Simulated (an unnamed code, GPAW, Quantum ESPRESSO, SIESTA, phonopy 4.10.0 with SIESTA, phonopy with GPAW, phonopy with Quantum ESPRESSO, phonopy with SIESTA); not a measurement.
System: GeN, space group Fm-3m.

Symmetry: Fm-3m, No. 225, cubic system. The conventional cell has a = 4.382 Å, b = 4.382 Å, c = 4.382 Å, α = 90.00°, β = 90.00°, γ = 90.00°. Ge has 6 N at 2.19 Å nearest. Nearest to N lie 6 Ge at 2.19 Å. Farther neighbours and most contacts between anions are not listed.

```
Ge N
1.0
     0.00000    2.19100    2.19100
     2.19100    0.00000    2.19100
     2.19100    2.19100    0.00000
Ge N
1 1
Cartesian
  0.0000 0.0000 0.0000
  2.1910 2.1910 2.1910
```

Computed with phonopy 4.10.0 with SIESTA 5.4.2: DFT LDA, numerical atomic orbitals (DZ), PseudoDojo norm-conserving pseudopotentials converted to PSML. Run with grid guard on, DZ basis, cutoff 800 Ry, orbital energy shift 0.02 Ry, smearing width 0.1 eV, 7×7×7 k-mesh, own relaxed cell on, 2×2×2 supercell, displacement 0.01 Å, n displaced cells 2.

No LO-TO term; unit eigenvectors of the mass-weighted matrix.

Q: What does the calculation give for the vibrational modes at Γ?

2 atoms give 6 modes, of which three are translations at zero and 3 are optical. In the optical mode the centre of mass rests, so N takes the share M(Ge)/(M(N) + M(Ge)) = 84 % of the kinetic energy. The highest mode in this list at Γ lies at 106.1 cm⁻¹.

Modes at Γ, with each element's share of the kinetic energy:

```tsv
mode	frequency (cm⁻¹)	symmetry	Ge %	N %
1	0.0	T1u	84	16
2	0.0	T1u	84	16
3	0.0	T1u	84	16
4	106.1	T1u	16	84
5	106.1	T1u	16	84
6	106.1	T1u	16	84
```

Displacements in mode 4 (106.1 cm⁻¹), the largest set to 1:
```
Ge1  0.00  0.03 -0.19
N2   0.00 -0.15  1.00
```

The run (SIESTA, forces on displaced supercells, LDA, GeN, 2 atoms in the unit cell, k-mesh 7×7×7, basis DZ, supercell 2×2×2) took 70 s on 4 threads of Arm Neoverse V1, shared host.

[Host names and launcher messages were left out of these logs when they were recorded.]

[Logs are printed without paths, hosts, clocks, repeated set-up lines and the standing remarks that a program may print on its own settings, such as how far it seeks lower states.]

[Hosts, paths, dates, database ids (printed as entryN), source tags and the programs' standing remarks are cut or masked in the printed files.]

[This study's Quantum ESPRESSO runs used version 7.5.]
